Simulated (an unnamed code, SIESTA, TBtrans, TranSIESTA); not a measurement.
# Rh(111) with the stacking steps - - -: electron transport

A study of how the conductance of Rh(111) with the stacking steps - - - changes with the level of theory. The current runs along the third cell vector; the first and last atoms are layers of the leads.

Program: SIESTA 5.4.2, TranSIESTA 5.4.2, TBtrans 5.4.2 and the unnamed code. Level of theory: PBE, numerical atomic orbitals (DZP), PseudoDojo norm-conserving files converted to PSML; other levels are named step by step, in the first sound run; inputs show where later runs differ. Results are calculated unless marked as measured.

## 1. Starting point

The cell holds 15 atoms: 15 Rh. Cell: a = 2.708 Å, b = 2.708 Å, c = 33.169 Å, α = 90.0°, β = 90.0°, γ = 60.0°. Regions: left electrode layer, 3 atoms (3 Rh); scattering region, 9 atoms (9 Rh); right electrode layer, 3 atoms (3 Rh). The structure's axis is c.

Coordinates:

```cif
data_structure
_symmetry_space_group_name_H-M 'P 1'
_symmetry_Int_Tables_number 1
_cell_length_a 2.7082
_cell_length_b 2.7082
_cell_length_c 33.1688
_cell_angle_alpha 90.000
_cell_angle_beta 90.000
_cell_angle_gamma 60.000
_cell_volume 210.68
loop_
_atom_site_label
_atom_site_type_symbol
_atom_site_fract_x
_atom_site_fract_y
_atom_site_fract_z
_atom_site_occupancy
Rh1 Rh 0.00000 0.00000 0.03333 1
Rh2 Rh 0.33333 0.33333 0.10000 1
Rh3 Rh 0.66667 0.66667 0.16667 1
Rh4 Rh 0.00000 0.00000 0.23333 1
Rh5 Rh 0.33333 0.33333 0.30000 1
Rh6 Rh 0.66667 0.66667 0.36667 1
Rh7 Rh 0.33333 0.33333 0.43333 1
Rh8 Rh 0.00000 0.00000 0.50000 1
Rh9 Rh 0.66667 0.66667 0.56667 1
Rh10 Rh 0.00000 0.00000 0.63333 1
Rh11 Rh 0.33333 0.33333 0.70000 1
Rh12 Rh 0.66667 0.66667 0.76667 1
Rh13 Rh 0.00000 0.00000 0.83333 1
Rh14 Rh 0.33333 0.33333 0.90000 1
Rh15 Rh 0.66667 0.66667 0.96667 1
```

## 2. One principal layer of the lead

The half-infinite leads enter through self-energies, which come from the Hamiltonian of one bulk principal layer. This run also gives the lead's Fermi level, to which the junction is matched.

ELEC.fdf reads:

```
SystemLabel ELEC
NumberOfAtoms 3
NumberOfSpecies 1
%block ChemicalSpeciesLabel
  1 45 Rh
%endblock ChemicalSpeciesLabel
LatticeConstant 1.0 Ang
%block LatticeVectors
  2.708219 0.000000 0.000000
  1.354109 2.345386 0.000000
  0.000000 0.000000 6.633755
%endblock LatticeVectors
AtomicCoordinatesFormat Ang
%block AtomicCoordinatesAndAtomicSpecies
  0.000000 0.000000 1.105626 1
  1.354109 0.781795 3.316877 1
  2.708219 1.563591 5.528129 1
%endblock AtomicCoordinatesAndAtomicSpecies
XC.Functional GGA
XC.Authors PBE
PAO.BasisSize DZP
PAO.EnergyShift 0.01 Ry
PAO.SplitNorm 0.15
Mesh.Cutoff 300 Ry
ElectronicTemperature 300 K
Spin non-polarized
MaxSCFIterations 200
SCF.MustConverge true
SCF.DM.Tolerance 0.0001
SCF.H.Tolerance 0.001 eV
SCF.Mixer.Method Pulay
SCF.Mixer.Weight 0.05
SCF.Mixer.History 10
WriteMullikenPop 1
%block kgrid.MonkhorstPack
  10 0 0 0.0
  0 10 0 0.0
  0 0 14 0.0
%endblock kgrid.MonkhorstPack
Diag.ParallelOverK true
TS.HS.Save true
TS.DE.Save true
```

Launch:

```bash
$ OMP_NUM_THREADS=1 mpirun -n 4 siesta ELEC.fdf > dzp.lead.out
```

Log:

```text
[set-up: chosen lines alone; mixer, timer, moment and ruler lines and repeats of a warning are left out throughout]
                           *  WELCOME TO SIESTA  *
reinit: Reading from file ELEC.fdf
reinit: System Label: ELEC
Semicore shell(s) with  8 electrons included in the valence for Rh
%block PAO.Basis                 # Define Basis set
# WARNING: This information might be incomplete!
Rh                    5                    # Species label, number of l-shells
 n=4   0   1                         # n, l, Nzeta
   2.635
   1.000
 n=5   0   2                         # n, l, Nzeta
   7.297      5.403
   1.000      1.000
 n=4   1   1                         # n, l, Nzeta
   2.985
   1.000
 n=5   1   1                         # n, l, Nzeta
   7.297
   1.000
 n=4   2   2                         # n, l, Nzeta
   4.772      3.173
   1.000      1.000
%endblock PAO.Basis
siesta: System type = bulk
initatomlists: Number of atoms, orbitals, and projectors:      3    57    54
redata: Spin configuration                          = none
redata: Mesh Cutoff                                 =   300.0000 Ry
redata: Max. number of SCF Iter                     =      200
Total number of electrons:    51.000000
siesta: k-grid: Number of k-points = 760
Attempting to read DM from file... Failed...
InitMesh: MESH = 30 x 30 x 72 = 64800
InitMesh: Mesh cutoff (required, used) =   300.000   325.573 Ry
[...]
iscf     Eharris(eV)        E_KS(eV)     FreeEng(eV)     dDmax    Ef(eV) dHmax(eV)
   scf:    1    -9536.334868    -9563.842358    -9563.849145  0.559254 -0.648019  9.566516
   scf:    2    -9567.253919    -9565.577622    -9565.584990  0.073238 -0.929451  8.491015
   scf:    3    -9574.593827    -9571.984480    -9571.993461  0.518503 -3.214007  0.125764
   scf:    4    -9571.987382    -9571.987808    -9571.996685  0.014478 -3.147985  0.137288
   scf:    5    -9571.989021    -9571.988486    -9571.997355  0.004695 -3.218385  0.022089
   scf:    6    -9571.988546    -9571.988521    -9571.997395  0.000928 -3.219198  0.011329
   scf:    7    -9571.988513    -9571.988519    -9571.997402  0.000516 -3.223856  0.000769
   scf:    8    -9571.988502    -9571.988511    -9571.997399  0.000321 -3.226416  0.005900
   scf:    9    -9571.988524    -9571.988518    -9571.997402  0.000343 -3.224550  0.000084
mix: Pulay -- inversion failed, > SVD [rank/size] 3 / 8
   scf:   10    -9571.988519    -9571.988518    -9571.997402  0.000008 -3.224629  0.000134
SCF Convergence by DM+H criterion
max |DM_out - DM_in|         :     0.0000082676
max |H_out - H_in|      (eV) :     0.0001336994
SCF cycle converged after 10 iterations
[...]
siesta: E_KS(eV) =            -9571.9885
[...]
Max    0.000007    constrained
[...]
siesta: Final energy (eV):
siesta:  Band Struct. =   -1559.755753
siesta:       Kinetic =    3160.759350
siesta:       Hartree =    1565.906330
siesta:         Edftu =       0.000000
siesta:       Eso     =       0.000000
siesta:    Ext. field =       0.000000
siesta:         Exch. =   -1450.779337
siesta:         Corr. =     -92.294585
siesta:     Bulk bias =       0.000000
siesta:   Exch.-corr. =   -1543.073922
siesta:  Ion-electron =   -6573.194441
siesta:       Ion-ion =   -6182.385835
siesta:       Ekinion =       0.000000
siesta: D3 dispersion =       0.000000
siesta:         Total =   -9571.988518
siesta:         Fermi =      -3.224629
[...]
WARNING: BASIS_ENTHALPY and BASIS_HARRIS_ENTHALPY files are deprecated. They will be removed in future releases.
[...]
Mulliken Atomic Populations:
Atom #   charge [q] valence [e]  Species
     1     0.000000   17.000000  Rh
     2     0.000000   17.000000  Rh
     3    -0.000000   17.000000  Rh
--------------------
 Total     0.000000
[...]
Job completed
Job completed
```

Elapsed: 11 s, on 4 MPI ranks of Arm Neoverse V1, shared host; peak memory 0.68 GiB.

Numbers from this step:

```
free energy                                    : -9571.9974 eV
Fermi energy                                   : -3.225 eV
orbitals                                       : 57
largest coupling past the next principal layer : 0 eV
```

SIESTA lists orbital radii in bohr. The longest on the lead's atoms, 7.30 bohr, is 3.86 Å, so two such orbitals overlap up to 7.72 Å; the nearest atoms of layers two apart are 8.98 Å apart. The projectors of the pseudopotentials let the Hamiltonian reach a little farther than the overlap.

The open system couples each principal layer to its neighbours alone. The stored Hamiltonian has no element past the next layer.

## 3. Self-consistent junction, 0 V, case PBE, DZP

This step: PBE, numerical atomic orbitals (DZP), PseudoDojo norm-conserving files converted to PSML; open system by non-equilibrium Green functions (TranSIESTA 5.4.2).

The scattering region is made self-consistent with the leads attached; the density comes from a contour in the complex plane, and the charge is free to flow in or out.

DEV.fdf reads:

```
SystemLabel DEV
NumberOfAtoms 15
NumberOfSpecies 1
%block ChemicalSpeciesLabel
  1 45 Rh
%endblock ChemicalSpeciesLabel
LatticeConstant 1.0 Ang
%block LatticeVectors
  2.708219 0.000000 0.000000
  1.354109 2.345386 0.000000
  0.000000 0.000000 33.168773
%endblock LatticeVectors
AtomicCoordinatesFormat Ang
%block AtomicCoordinatesAndAtomicSpecies
  0.000000 0.000000 1.105626 1
  1.354109 0.781795 3.316877 1
  2.708219 1.563591 5.528129 1
  0.000000 0.000000 7.739380 1
  1.354109 0.781795 9.950632 1
  2.708219 1.563591 12.161883 1
  1.354109 0.781795 14.373135 1
  0.000000 0.000000 16.584386 1
  2.708219 1.563591 18.795638 1
  0.000000 0.000000 21.006890 1
  1.354109 0.781795 23.218141 1
  2.708219 1.563591 25.429393 1
  0.000000 0.000000 27.640644 1
  1.354109 0.781795 29.851896 1
  2.708219 1.563591 32.063147 1
%endblock AtomicCoordinatesAndAtomicSpecies
XC.Functional GGA
XC.Authors PBE
PAO.BasisSize DZP
PAO.EnergyShift 0.01 Ry
PAO.SplitNorm 0.15
Mesh.Cutoff 300 Ry
ElectronicTemperature 300 K
Spin non-polarized
MaxSCFIterations 200
SCF.MustConverge true
SCF.DM.Tolerance 0.002
SCF.H.Tolerance 0.03 eV
TS.SCF.DM.Tolerance 0.0001
TS.SCF.H.Tolerance 2.205e-04 Ry
SCF.Mixer.Method Pulay
SCF.Mixer.Weight 0.05
SCF.Mixer.History 10
WriteMullikenPop 1
%block kgrid.MonkhorstPack
  10 0 0 0.0
  0 10 0 0.0
  0 0 2 0.0
%endblock kgrid.MonkhorstPack
%block TS.Elecs
  Left
  Right
%endblock TS.Elecs
%block TS.Elec.Left
  HS ELEC.TSHS
  DM-init bulk
  chemical-potential Left
  semi-inf-direction -A3
  electrode-position 1
  bulk true
  Eta 0.0001 eV
  Out-of-core true
  tbt.Out-of-core false
%endblock TS.Elec.Left
%block TS.Elec.Right
  HS ELEC.TSHS
  DM-init bulk
  chemical-potential Right
  semi-inf-direction +A3
  electrode-position end -1
  bulk true
  Eta 0.0001 eV
  Out-of-core true
  tbt.Out-of-core false
%endblock TS.Elec.Right
%block TS.ChemPots
  Left
  Right
%endblock TS.ChemPots
%block TS.ChemPot.Left
  mu V/2
  contour.eq
    begin
      C-Left
      T-Left
    end
%endblock TS.ChemPot.Left
%block TS.Contour.C-Left
  part circle
  from -100.0 eV + V/2 to -10 kT + V/2
  points 40
  method g-legendre
%endblock TS.Contour.C-Left
%block TS.Contour.T-Left
  part tail
  from prev to inf
  points 10
  method g-fermi
%endblock TS.Contour.T-Left
%block TS.ChemPot.Right
  mu -V/2
  contour.eq
    begin
      C-Right
      T-Right
    end
%endblock TS.ChemPot.Right
%block TS.Contour.C-Right
  part circle
  from -100.0 eV - V/2 to -10 kT - V/2
  points 40
  method g-legendre
%endblock TS.Contour.C-Right
%block TS.Contour.T-Right
  part tail
  from prev to inf
  points 10
  method g-fermi
%endblock TS.Contour.T-Right
TS.Elecs.Neglect.Principal true
TS.Contours.Eq.Pole 2.5 eV
%block TS.Contours.nEq
  neq
%endblock TS.Contours.nEq
%block TS.Contour.nEq.neq
  part line
  from -|V|/2 - 5 kT to |V|/2 + 5 kT
  delta 0.02 eV
  method mid-rule
%endblock TS.Contour.nEq.neq
Diag.ParallelOverK true
SaveElectrostaticPotential true
DM.UseSaveDM true
SolutionMethod transiesta
TS.Voltage 0 eV
TS.SCF.dQ.Converge false
TS.Contours.nEq.Eta 0.005 eV
```

Launch:

```bash
$ OMP_NUM_THREADS=1 mpirun -n 4 siesta DEV.fdf > dzp.scf0.out
```

Log:

```text
[set-up: chosen lines alone; mixer, timer, moment and ruler lines and repeats of a warning are left out throughout]
                           *  WELCOME TO SIESTA  *
reinit: Reading from file DEV.fdf
reinit: System Label: DEV
Semicore shell(s) with  8 electrons included in the valence for Rh
# WARNING: This information might be incomplete!
siesta: System type = bulk
initatomlists: Number of atoms, orbitals, and projectors:     15   285   270
redata: Spin configuration                          = none
redata: Mesh Cutoff                                 =   300.0000 Ry
redata: Max. number of SCF Iter                     =      200
Total number of electrons:   255.000000
siesta: k-grid: Number of k-points = 116
Electrode: Left has very few k-points in the semi-infinite direction, at least 20 is recommended.
ts: Voltage                                         =    0.0000 Volts
ts: Electronic temperature                          =  300.000000 K
ts: Solution method                                 =    BTD
ts:           >> Electrodes <<
ts: >> Left
ts:   Semi-infinite direction for electrode         = negative wrt. E3
ts:   Chemical shift                                =    0.000000 eV
ts:   Electronic temperature                        =  300.000000 K
ts:   Bulk H, S in electrode region                 =    T
ts: >> Right
ts:   Semi-infinite direction for electrode         = positive wrt. E3
ts:   Chemical shift                                =    0.000000 eV
ts:   Electronic temperature                        =  300.000000 K
ts:   Bulk H, S in electrode region                 =    T
ts:            >> Residual contour <<
ts:    Number of poles                              =   16
ts:          >> Equilibrium contour <<
 Left principal cell is perfect!
 Right principal cell is perfect!
Attempting to read DM, EDM from TSDE file... Failed...
Attempting to read DM from file... Failed...
transiesta: Initialization run using siesta
InitMesh: MESH = 30 x 30 x 360 = 324000
InitMesh: Mesh cutoff (required, used) =   300.000   325.573 Ry
[...]
iscf     Eharris(eV)        E_KS(eV)     FreeEng(eV)     dDmax    Ef(eV) dHmax(eV)
   scf:    1   -47680.855514   -47818.916676   -47818.947817  0.581300 -0.635900 21.149610
   scf:    2   -47592.805903   -47749.528120   -47749.567705  0.156546 -1.282549164.244727
   scf:    3   -47563.467277   -47780.410246   -47780.447070  0.160608 -0.932885143.763098
   scf:    4   -47793.255288   -47787.649146   -47787.685825  0.054201 -0.746048126.964052
   scf:    5   -47858.657082   -47852.485349   -47852.536640  0.651366 -4.465107 21.491773
   scf:    6   -47858.555350   -47855.774366   -47855.824432  0.015172 -4.438338 17.287984
   scf:    7   -47859.742511   -47858.473235   -47858.521969  0.020553 -4.365986 13.005494
   scf:    8   -47858.744505   -47858.662700   -47858.711350  0.002296 -4.358929  9.247919
   scf:    9   -47860.138783   -47859.810455   -47859.858275  0.017070 -4.333680  2.924452
   scf:   10   -47859.830051   -47859.820925   -47859.868708  0.000467 -4.334999  2.347196
   scf:   11   -47859.553797   -47859.751928   -47859.799359  0.004559 -4.343952  5.030692
   scf:   12   -47859.864129   -47859.870550   -47859.918072  0.004727 -4.335727  0.605284
   scf:   13   -47859.866750   -47859.869698   -47859.917065  0.003667 -4.370382  1.019024
   scf:   14   -47859.873620   -47859.873412   -47859.920575  0.002547 -4.400390  0.034496
   scf:   15   -47859.873422   -47859.873426   -47859.920565  0.000351 -4.405233  0.072465
   scf:   16   -47859.873440   -47859.873438   -47859.920588  0.000221 -4.402936  0.037110
   scf:   17   -47859.873469   -47859.873455   -47859.920595  0.000154 -4.404409  0.057821
   scf:   18   -47859.873461   -47859.873468   -47859.920608  0.000189 -4.402904  0.042430
   scf:   19   -47859.873463   -47859.873470   -47859.920612  0.000081 -4.403109  0.011327
SCF Convergence by DM+H criterion
max |DM_out - DM_in|         :     0.0000808785
max |H_out - H_in|      (eV) :     0.0113268525
SCF cycle converged after 19 iterations
[...]
*  WELCOME TO TRANSIESTA  *
[...]
transiesta: Initializing bulk DM in electrodes.
[...]
transiesta: Charge distribution, target =    255.00000
Total charge                  [Q]  :    255.00019
Device                        [D]  :    152.49462
Left                          [E1] :    50.49311
Left                 / device [C1] :     0.50724
Right                         [E2] :    50.49311
Right                / device [C2] :     0.50521
Other                         [O]  :      0.50689
Excess charge                [dQ]  :  1.86484E-04
ts-q:         D        E1        C1        E2        C2         dQ
ts-q:   152.438    50.493     0.555    50.493     0.527  0.134E-01
[...]
iscf     Eharris(eV)        E_KS(eV)     FreeEng(eV)     dDmax    Ef(eV) dHmax(eV)
ts-scf:    1   -55333.489173   -55332.707906   -55332.707906  0.021877 -4.403109  7.859260
ts-q:   156.759    50.493    -0.094    50.493     0.680  0.384E+01
ts-scf:    2   -54024.511171   -55066.867773   -55066.867773  0.289527 -4.403109294.592405
[... further lines left out ...]
ts-q:   152.491    50.493     0.510    50.493     0.508  0.284E-02
ts-scf:    9   -55331.500736   -55331.641221   -55331.641221  0.002303 -4.403109  0.234347
ts-q:   152.491    50.493     0.508    50.493     0.506 -0.236E-02
ts-scf:   10   -55331.628591   -55331.638271   -55331.638271  0.001704 -4.403109  0.065066
ts-q:   152.493    50.493     0.507    50.493     0.505 -0.111E-02
ts-scf:   11   -55331.771129   -55331.704062   -55331.704062  0.001385 -4.403109  0.142171
ts-q:   152.493    50.493     0.509    50.493     0.507  0.252E-02
ts-scf:   12   -55331.892528   -55331.796260   -55331.796260  0.000996 -4.403109  0.076242
ts-q:   152.493    50.493     0.509    50.493     0.506  0.138E-02
ts-scf:   13   -55331.752917   -55331.775288   -55331.775288  0.000329 -4.403109  0.009140
ts-q:   152.493    50.493     0.509    50.493     0.506  0.925E-03
ts-scf:   14   -55331.791185   -55331.783506   -55331.783506  0.000241 -4.403109  0.004496
ts-q:   152.493    50.493     0.509    50.493     0.506  0.878E-03
ts-scf:   15   -55331.783231   -55331.783397   -55331.783397  0.000047 -4.403109  0.005032
ts-q:   152.493    50.493     0.509    50.493     0.506  0.533E-03
ts-scf:   16   -55331.734588   -55331.759198   -55331.759198  0.000311 -4.403109  0.006570
ts-q:   152.493    50.493     0.509    50.493     0.506  0.635E-03
ts-scf:   17   -55331.758700   -55331.758889   -55331.758889  0.000047 -4.403109  0.005157
ts-q:   152.493    50.493     0.509    50.493     0.506  0.716E-03
ts-scf:   18   -55331.752615   -55331.755704   -55331.755704  0.000057 -4.403109  0.003267
ts-q:   152.493    50.493     0.509    50.493     0.506  0.688E-03
ts-scf:   19   -55331.751527   -55331.753633   -55331.753633  0.000026 -4.403109  0.003747
ts-q:   152.493    50.493     0.509    50.493     0.506  0.689E-03
ts-scf:   20   -55331.757705   -55331.755668   -55331.755668  0.000028 -4.403109  0.002887
SCF Convergence by DM+H criterion
max |DM_out - DM_in|         :     0.0000276640
max |H_out - H_in|      (eV) :     0.0028870249
     Q(TS) - Q(dev)          :     0.0006894889
SCF cycle converged after 20 iterations
[...]
siesta: E_KS(eV) =           -47859.9133
[...]
Max    0.173046    constrained
[...]
Max    0.173046    constrained
[...]
transiesta: Charge distribution, target =    255.00000
Total charge                  [Q]  :    255.00069
Device                        [D]  :    152.49291
Left                          [E1] :    50.49311
Left                 / device [C1] :     0.50854
Right                         [E2] :    50.49311
Right                / device [C2] :     0.50613
Other                         [O]  :      0.50689
Excess charge                [dQ]  :  6.89489E-04
[...]
siesta: Final energy (eV):
siesta:  Band Struct. =   -8102.097205
siesta:       Kinetic =   15804.456976
siesta:       Hartree =    7526.410560
siesta:         Edftu =       0.000000
siesta:       Eso     =       0.000000
siesta:    Ext. field =       0.000000
siesta:         Exch. =   -7253.951902
siesta:         Corr. =    -461.478675
siesta:     Bulk bias =       0.000000
siesta:   Exch.-corr. =   -7715.430577
siesta:  Ion-electron =  -32563.617567
siesta:       Ion-ion =  -30911.732677
siesta:       Ekinion =       0.000000
siesta: D3 dispersion =       0.000000
siesta:         Total =  -47859.913286
ts:         E-dN  =       0.000000
ts:     Band Stru =   -4870.508728
ts:       Kinetic =    9488.712979
ts:      Ion-elec =  -33719.715952
ts:         Total =  -55331.755668
siesta:         Fermi =      -4.403109
siesta: Atomic forces (eV/Ang):
siesta:      1    0.000000    0.000000   -0.000096
siesta:      2    0.000002    0.000001   -0.065304
siesta:      3   -0.000006   -0.000004   -0.063196
siesta:      4    0.000003    0.000002    0.010816
siesta:      5    0.000005    0.000003   -0.133031
siesta:      6   -0.000103   -0.000061    0.013353
siesta:      7    0.000012    0.000008    0.173016
siesta:      8   -0.000011   -0.000006   -0.173046
siesta:      9    0.000101    0.000058   -0.013302
siesta:     10   -0.000004   -0.000002    0.131684
siesta:     11   -0.000001   -0.000000   -0.063638
siesta:     12   -0.000006   -0.000003    0.010069
siesta:     13    0.000008    0.000004    0.116673
siesta:     14    0.000001    0.000000    0.055668
siesta:     15   -0.000001   -0.000001    0.000320
siesta: ----------------------------------------
siesta:    Tot   -0.000000   -0.000001   -0.000015
[...]
WARNING: BASIS_ENTHALPY and BASIS_HARRIS_ENTHALPY files are deprecated. They will be removed in future releases.
[...]
Mulliken Atomic Populations:
Atom #   charge [q] valence [e]  Species
     1    -0.000000   17.000000  Rh
     2     0.000080   16.999920  Rh
     3    -0.000906   17.000906  Rh
     4     0.000193   16.999807  Rh
     5     0.004597   16.995403  Rh
     6    -0.007531   17.007531  Rh
     7     0.003269   16.996731  Rh
     8     0.003260   16.996740  Rh
     9    -0.007532   17.007532  Rh
    10     0.004636   16.995364  Rh
    11    -0.001120   17.001120  Rh
    12    -0.000014   17.000014  Rh
    13     0.000369   16.999631  Rh
    14     0.000012   16.999988  Rh
    15    -0.000000   17.000000  Rh
--------------------
 Total    -0.000689
[...]
Job completed
Job completed
```

Elapsed: 3.3 min, on 4 MPI ranks; peak memory 0.97 GiB.

Numbers from this step:

| Property | Result |
| --- | --- |
| orbitals | 285 |
| excess charge of the open region | 6.89e-4 e |

The open region is not held to a fixed charge; it ends 6.9e-4 electron over neutrality, which is small.

[end of part 1 of 4]

[Logs are printed without paths, hosts, clocks, repeated set-up lines and the standing remarks that a program may print on its own settings, such as how far it seeks lower states.]

[Hosts, paths, dates, database ids (printed as entryN), source tags and the programs' standing remarks are cut or masked in the printed files.]

[The hand estimate by Mott's formula is printed only where it lies within 25 % of the full integral.]
